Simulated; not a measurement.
## Ga2Se2 bilayer, AB: gap against displacement field D/eps0, fitted and tested on a withheld row

System: Ga2Se2 bilayer, AB, 4 Se and 4 Ga in the cell. Cell as run: a = 3.771, b = 3.771, c = 54.956 Å, angles 90.0, 90.0, 120.0°, 8 atoms. From the study “The Ga2Se2 bilayer (AB) between two gates”.

Method: plane-wave DFT, PBE-D3(BJ), built-in PAW (set soft_1); response to a displacement field between two gates; PAW set soft_1. The program's warnings: xc potential rough in thin density. Spin-orbit coupling is left out.

The smaller of the gaps on the path and on the k-mesh, counted as 0 under 0.03 eV.

Computed values, one withheld:

| displacement field D/eps0 (V/nm) | gap (eV) |
| --- | --- |
| -1.8095 | 1.4691 |
| 0 | 1.5046 |
| 0.90476 | 1.4979 |
| 1.8095 | 1.4751 |
| 2.7143 | 1.4382 |
| 3.619 | ? |

Choose a law, fit it, and give the withheld gap (displacement field D/eps0 = 3.619 V/nm).

**Law.** A field shifts band edges to first order where they sit on different layers and to second order through mixing, so the gap is fitted as a parabola in the field. In symbols, E_g = c0 + c1 D + c2 D², with gap in eV.

**Fit.** Least squares on 5 rows gives c0 = 1.50416, c1 = 0.0018088 and c2 = -0.0096684.

```csv
displacement field D/eps0 (V/nm),computed,fit,computed − fit
-1.8095,1.4691,1.46923,-0.00013
0,1.5046,1.50416,0.00044
0.90476,1.4979,1.49788,0.00002
1.8095,1.4751,1.47578,-0.00068
2.7143,1.4382,1.43784,0.00036
```

The linear term is 0.00181 eV per V/nm and the quadratic one -0.00967 eV per (V/nm)².

**Prediction.** At displacement field D/eps0 = 3.619 V/nm the law predicts 1.38408 eV. The computed value is 1.3891 eV, 0.00502 above the prediction (0.4 % of it). The row lies beyond the fitted rows, so this is an extrapolation. The miss is 13 times the rms residual of the fit, 0.00040.

So the prediction fails: the law follows the fitted rows but not this one.

Wall times in the study that this comes from, which may hold more runs than are used here (PBE-D3(BJ), GaSe, 8 atoms, k-mesh 24×24×1, cutoff 420 eV), all on 4 threads of Arm Neoverse V1, shared host:

| run | runs | wall time |
| --- | --- | --- |
| SCF, bands and DOS | 3 | 3.6 to 4 min each |
| SCF and bands | 3 | 3.5 to 3.8 min each |

[Logs are printed without paths, hosts, clocks, repeated set-up lines and the standing remarks that a program may print on its own settings, such as how far it seeks lower states.]

[Hosts, paths, dates, database ids (printed as entryN), source tags and the programs' standing remarks are cut or masked in the printed files.]

[Maps of the electrostatic potential energy from the program leave out the sawtooth potential of an applied field or a dipole correction, so their vacuum need not be flat; planar profiles and work functions include it.]
